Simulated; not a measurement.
## Minibands of CdSe/CdS superlattices

How do the layer thicknesses change the gap of CdSe/CdS? The crystals are CdSe zinc blende(001) and CdS zinc blende(001), on a common net of side 4.384 Å (+0.0 % and +4.4 % against typed lattice constants near PBE's). Layer spacings come from each crystal relaxed along the normal on that net, and the joins take bond lengths estimated from both crystals. The stacks are then relaxed. The first steps treat the bulk crystals alone. r2SCAN has lattice constants of its own, so the true strain differs.

Program: an electronic-structure code. Level of theory: r2SCAN DFT, plane waves, PAW files, in the first sound run; inputs show where later runs differ. Results are calculated unless marked as measured.

This is a report of a sequence of runs, with most program output left out.

### Step 1. Starting point

It takes space group F-43m (No. 216, cubic). Conventional cell: a = 6.200 Å, b = 6.200 Å, c = 6.200 Å, α = 90.00°, β = 90.00°, γ = 90.00°. Nearest to Cd lie 4 Se at 2.68 Å. Nearest to Se lie 4 Cd at 2.68 Å. Farther neighbours and most contacts between anions are not listed.

### Step 2. Relaxing along the normal, strain 0, crystal CdSe zinc blende(001)

The crystal is held to the common net and relaxed along the normal.

The input, input.yaml:

```yaml
crystal:
  lattice:
    - [4.384, 0.0, 0.0]
    - [0.0, 4.384, 0.0]
    - [0.0, 0.0, 6.2000614198]
  atoms:
    - { symbol: Cd, position: [0.0, 0.0, 0.0] }
    - { symbol: Se, position: [0.5, 0.0, 0.25] }
    - { symbol: Cd, position: [0.5, 0.5, 0.5] }
    - { symbol: Se, position: [0.0, 0.5, 0.75] }
kpoints:
  mp_grid: { grid: [6, 6, 4] }
scf:
  occupations: { method: fixed }
  max_iter: 120
hamiltonian:
  xc: r2scan
output: {}
relax:
  f_tol: 0.01
  max_steps: 40
  cell: { fix: [a, b, angles] }
```

Launch:

```sh
$ dft run input.yaml --threads 4 --pin off --max-ram 10240MiB --backend cpu --events-out ev --progress --plain --runs-dir out
```

Elapsed: 15 s, on 4 threads of Arm Neoverse V2, shared host; peak memory 0.65 GiB.

Relaxation path:

```
step  energy less that of the first step (eV)  largest force component (eV/Å)  pressure (GPa)  volume (Å³)
   1                                   0.0000                          0.0000           -1.55       119.16
   2                                  -0.0162                          0.0000           -0.25       115.91
  3*                                  -0.0156                          0.0000           -0.25       115.91
```

Relaxation steps marked * repeat the geometry before them on a plane-wave basis chosen anew for their cell, so energy and pressure can jump there.

Forces are held to the 16 operations that the run works with; a distortion that breaks them can't arise in this run.

```
     cell as run  before  after  change
           a (Å)   4.384  4.384  +0.0 %
           b (Å)   4.384  4.384  +0.0 %
           c (Å)   6.200  6.031  -2.7 %
volume (Å³/atom)   29.79  28.98  -2.7 %
```

The relaxed structure:

```xyz
4
Lattice="4.3840 0.0000 0.0000 0.0000 4.3840 0.0000 0.0000 0.0000 6.0308" Properties=species:S:1:pos:R:3 pbc="T T T"
Cd    0.0000    0.0000    0.0000
Se    2.1920    0.0000    1.5077
Cd    2.1920    2.1920    3.0154
Se    0.0000    2.1920    4.5231
```

Numbers from this step:

- free energy: -27495.6670 eV
- Fermi energy: 6.810 eV
- pressure: -0.2532 GPa

### Step 3. The bulk crystal and its band edges, strain 0, crystal CdSe zinc blende(001)

The band edges of this cell are searched, off the mesh as well.

input.yaml: that of step 2 with these lines changed.

```diff
@@ -4,3 +4,3 @@
     - [0.0, 4.384, 0.0]
-    - [0.0, 0.0, 6.2000614198]
+    - [0.0, 0.0, 6.0307500012]
   atoms:
@@ -12,2 +12,3 @@
   mp_grid: { grid: [6, 6, 4] }
+  band_path: { path: [VBM, CBM], npoints: 24 }
 scf:
@@ -17,6 +18,7 @@
   xc: r2scan
-output: {}
-relax:
-  f_tol: 0.01
-  max_steps: 40
-  cell: { fix: [a, b, angles] }
+output:
+  eigenvalues: true
+checkpoint:
+  write: CdSe.run
+  compress: false
+  write_wavefunctions: false
```

Run time: 20 s. Hardware: 4 threads; peak memory 0.61 GiB.

This step gave:

| Item | Value |
| --- | --- |
| gap on the k-mesh | 0.9727 eV |
| gap on path | 0.9727 eV, by band count; negative where bands overlap |
| edge places on path | 0, 0 1/A along the path |

Levels at VBM (eV): -7.97, -7.91, -7.91, -7.80, -7.80, -7.74, -7.42, -3.89, -1.90, -1.90, -0.08, -0.08, 0.00, 0.97, 3.41, 3.92, 6.43, 6.44, 6.44.

The searched edges give 0.973 eV, as on the mesh.

### Step 4. Relaxing along the normal, strain 0.0438, crystal CdS zinc blende(001)

System of this step: CdS. Symmetry: I-4m2, No. 119, tetragonal system. The conventional cell has a = 4.384 Å, b = 4.384 Å, c = 5.758 Å, α = 90.00°, β = 90.00°, γ = 90.00°. Cd has 4 S at 2.62 Å nearest. Nearest to S lie 4 Cd at 2.62 Å. Farther neighbours and most contacts between anions are not listed.

The input, input.yaml:

```yaml
crystal:
  lattice:
    - [4.384, 0.0, 0.0]
    - [0.0, 4.384, 0.0]
    - [0.0, 0.0, 5.7580614198]
  atoms:
    - { symbol: Cd, position: [0.0, 0.0, 0.0] }
    - { symbol: S, position: [0.5, 0.0, 0.25] }
    - { symbol: Cd, position: [0.5, 0.5, 0.5] }
    - { symbol: S, position: [0.0, 0.5, 0.75] }
kpoints:
  mp_grid: { grid: [6, 6, 4] }
scf:
  occupations: { method: fixed }
  max_iter: 120
hamiltonian:
  xc: r2scan
output: {}
relax:
  f_tol: 0.01
  max_steps: 40
  cell: { fix: [a, b, angles] }
```

The job ended after 18 s (4 threads; peak memory 0.57 GiB).

Relaxation path:

```
step  energy less that of the first step (eV)  largest force component (eV/Å)  pressure (GPa)  volume (Å³)
   1                                   0.0000                          0.0000           -4.41       110.67
   2                                  -0.0773                          0.0000           -2.40       105.27
   3                                  -0.0855                          0.0000           -1.35       102.88
   4                                  -0.0855                          0.0000           -1.40       102.99
  5*                                  -0.0839                          0.0000           -1.41       102.99
```

Relaxation steps marked * repeat the geometry before them on a plane-wave basis chosen anew for their cell, so energy and pressure can jump there.

Forces are held to the 16 operations that the run works with; a distortion that breaks them can't arise in this run.

```
conventional cell, symmetrised  before  after  change
                         a (Å)   4.384  4.384  +0.0 %
                         b (Å)   4.384  4.384  +0.0 %
                         c (Å)   5.758  5.359  -6.9 %
              volume (Å³/atom)   27.67  25.75  -6.9 %
```

Final coordinates:

```xyz
4
Lattice="4.3840 0.0000 0.0000 0.0000 4.3840 0.0000 0.0000 0.0000 5.3585" Properties=species:S:1:pos:R:3 pbc="T T T"
Cd    0.0000    0.0000    0.0000
S     2.1920    0.0000    1.3396
Cd    2.1920    2.1920    2.6793
S     0.0000    2.1920    4.0189
```

Numbers from this step:

```yaml
free_energy: -18351.1446 eV
fermi_energy: 6.314 eV
pressure: -1.413 GPa
```

### Step 5. The bulk crystal and its band edges, strain 0.0438, crystal CdS zinc blende(001)

The band edges of the next crystal.

input.yaml: that of step 4 with these lines changed.

```diff
@@ -4,3 +4,3 @@
     - [0.0, 4.384, 0.0]
-    - [0.0, 0.0, 5.7580614198]
+    - [0.0, 0.0, 5.3585251507]
   atoms:
@@ -12,2 +12,3 @@
   mp_grid: { grid: [6, 6, 4] }
+  band_path: { path: [VBM, CBM], npoints: 24 }
 scf:
@@ -17,6 +18,7 @@
   xc: r2scan
-output: {}
-relax:
-  f_tol: 0.01
-  max_steps: 40
-  cell: { fix: [a, b, angles] }
+output:
+  eigenvalues: true
+checkpoint:
+  write: CdS.run
+  compress: false
+  write_wavefunctions: false
```

Wall time 12 s (4 threads); peak memory 0.53 GiB; 46 s of CPU time.

This step gave:

| Property | Result |
| --- | --- |
| gap on the k-mesh | 1.272 eV |
| gap on path | 1.272 eV, by band count; negative where bands overlap |

Levels at VBM (eV): -8.00, -7.89, -7.74, -7.74, -7.64, -7.60, -7.52, -7.03, -3.39, -2.31, -2.31, -0.33, -0.33, 0.00, 1.27, 3.50, 3.65, 7.00, 7.00, 7.01.

The searched edges give 1.27 eV, as on the mesh.

### Step 6. Relaxation, stack CdSe 2 / CdS 2, atomic layers of each crystal 2×2

System of this step: CdSe (2) / CdS (2). The cell holds 4 atoms: 1 Se, 2 Cd and 1 S. Its edges and angles: a = 4.384 Å, b = 4.384 Å, c = 5.689 Å, α = 90.0°, β = 90.0°, γ = 90.0°. Regions: 0: CdSe, 2 atoms (1 Se and 1 Cd); 1: CdS, 2 atoms (1 S and 1 Cd). The structure's axis is c.

The stack is relaxed at a fixed cell, since the spacings at the joins were only estimated. The total length stays as laid.

The input, input.yaml:

```yaml
crystal:
  lattice:
    - [4.384, 0.0, 0.0]
    - [0.0, 4.384, 0.0]
    - [0.0, 0.0, 5.6886883729]
  atoms:
    - { symbol: Se, position: [0.5, 0.0, 0.0] }
    - { symbol: Cd, position: [0.5, 0.5, 0.265032535] }
    - { symbol: S, position: [0.0, 0.5, 0.4905065125] }
    - { symbol: Cd, position: [0.0, 0.0, 0.7259968751] }
kpoints:
  mp_grid: { grid: [6, 6, 4] }
scf:
  occupations: { method: fixed }
  max_iter: 120
hamiltonian:
  xc: r2scan
output:
  eigenvalues: false
  forces: true
relax:
  f_tol: 0.02
  max_steps: 40
```

The job ended after 25 s (4 threads; peak memory 0.66 GiB; 99 s of CPU time).

Relaxation path:

```
step  energy less that of the first step (eV)  largest force component (eV/Å)
   1                                   0.0000                          0.2709
   2                                  -0.0105                          0.2143
   3                                  -0.0158                          0.0246
   4                                  -0.0159                          0.0003
```

The run keeps the 4 symmetry operations that it works with, so distortions that break them were not tested.

The atoms that moved most (Å):

```
atom     dx     dy      dz  length
 Cd2  0.000  0.000  -0.038   0.038
 Cd4  0.000  0.000   0.036   0.036
  S3  0.000  0.000   0.028   0.028
 Se1  0.000  0.000  -0.026   0.026
```

The relaxed structure:

```xyz
4
Lattice="4.3840 0.0000 0.0000 0.0000 4.3840 0.0000 0.0000 0.0000 5.6887" Properties=species:S:1:pos:R:3 pbc="T T T"
Se    2.1920    0.0000   -0.0263
Cd    2.1920    2.1920    1.4700
S     0.0000    2.1920    2.8180
Cd    0.0000    0.0000    4.1663
```

This step gave:

```yaml
free_energy: -22923.3938 eV
fermi_energy: 6.593 eV
```

The largest force component on a free atom ends at 3.5e-4 eV/Å.

### Step 7. Band edges of the superlattice, atomic layers of each crystal 2×2, k-mesh 6×6×4

The band edges of this cell are searched, off the mesh as well. The next step's energy window follows from its gap.

The input, input.yaml:

```yaml
crystal:
  lattice:
    - [4.384, 0.0, 0.0]
    - [0.0, 4.384, 0.0]
    - [0.0, 0.0, 5.6886883729]
  atoms:
    - { symbol: Se, position: [0.5, 0.0, -0.0046191755] }
    - { symbol: Cd, position: [0.5, 0.5, 0.2584045469] }
    - { symbol: S, position: [0.0, 0.5, 0.4953759812] }
    - { symbol: Cd, position: [0.0, 0.0, 0.73237457] }
kpoints:
  mp_grid: { grid: [6, 6, 4] }
  band_path: { path: [VBM, CBM], npoints: 24 }
scf:
  occupations: { method: fixed }
  max_iter: 120
hamiltonian:
  xc: r2scan
output:
  eigenvalues: true
  write_potential: true
  write_density: true
  volumetric_format: npy
  elf: true
```

Wall time 17 s (4 threads); peak memory 0.63 GiB.

This step gave:

| Item | Value |
| --- | --- |
| gap on the k-mesh | 1.098 eV |
| gap on path | 1.098 eV, by band count; negative where bands overlap |

Levels at VBM (eV): -7.94, -7.84, -7.84, -7.73, -7.71, -7.64, -7.23, -3.66, -2.15, -2.15, -0.18, -0.18, 0.00, 1.10, 3.45, 3.78, 6.70, 6.71, 6.71.

Valence density in the ca plane at fractional y = 0.000, with atoms of Se and Cd within 0.2 Å of it. It is the smooth field of the valence electrons, not physical close to the nuclei.

Ten steps, logarithmic in the rise over the least value, from '_' (0 e/Å³) to '@' (33 e/Å³), each cell a mean:
```
__________________::**%%%%**--__
__________________..--++++==....
....________________..::::......
--::..__________________....::--
##==::..________________..::--**
@@##--..________________..::++@@
%%**::..________________..::==%%
==--..__________________....::==
::....________________........::
..________________..::====::....
__________________::++####++::__
__________________--**@@%%##--__
```
Columns run along c (5.7 Å), rows up along a (4.4 Å). Atoms in or near the plane, at fractional coordinates: Se at (0.00, 0.50), Cd at (0.73, 0.00).

Electrostatic potential energy in the ca plane at fractional y = 0.000, with atoms of Se and Cd within 0.2 Å of it. With pseudopotentials it is smooth inside the atoms' cores, unlike the true potential.

Values in eV, 12 rows by 16 columns, each cell a mean:
```
 10  11  12  12  12  12  11  10   6  -6 -17 -20 -20 -17  -6   6
 10  11  11  12  12  12  11  10   8   1 -10 -15 -15 -10   1   8
  5   8  10  11  12  12  11  11   9   7   2  -2  -2   2   5   5
 -9  -4   5  10  11  11  11  11  10  10   9   8   7   5  -1  -8
 -5 -10  -5   7  11  11  11  11  11  11  11  10   9   1 -10  -7
  2  -5  -9   5  10  11  11  11  11  11  11  11   8  -3  -9   0
  0  -8  -8   6  11  11  11  11  11  11  11  11   9  -1 -11  -2
-10 -10   1   9  11  11  11  11  11  10  10   9   8   4  -7 -11
 -1   3   8  11  12  12  11  11  10   8   6   4   4   5   4   0
  9  10  11  12  12  12  11  10   9   4  -4 -10 -10  -4   4   7
 10  11  12  12  12  12  11  10   7  -3 -15 -19 -18 -15  -3   7
 10  11  12  12  12  12  11  10   5  -8 -18 -20 -20 -18  -8   5
```
Columns run along c (5.7 Å; values clipped at the 3rd and 97th percentile), rows up along a (4.4 Å). Atoms in or near the plane, at fractional coordinates: Se at (0.00, 0.50), Cd at (0.73, 0.00).

ELF in the ca plane at fractional y = 0.000, with atoms of Se and Cd within 0.2 Å of it. It is the smooth field of the valence electrons, not physical close to the nuclei.

Ten even steps from '0' (0.01) to '9' (0.83), each cell a mean:
```
1100000013688631
4421000012455323
8763100001222257
9986300000113699
6898510000137997
1698620000148983
3798620000147985
8987410000125899
9875200001122479
6642000012343225
2210000013577521
1000000013699631
```
Columns run along c (5.7 Å), rows up along a (4.4 Å). Atoms in or near the plane, at fractional coordinates: Se at (0.00, 0.50), Cd at (0.73, 0.00).

The searched edges give 1.10 eV, as on the mesh.

[end of part 1 of 3]

[Logs are printed without paths, hosts, clocks, repeated set-up lines and the standing remarks that a program may print on its own settings, such as how far it seeks lower states.]

[Hosts, paths, dates, database ids (printed as entryN), source tags and the programs' standing remarks are cut or masked in the printed files.]
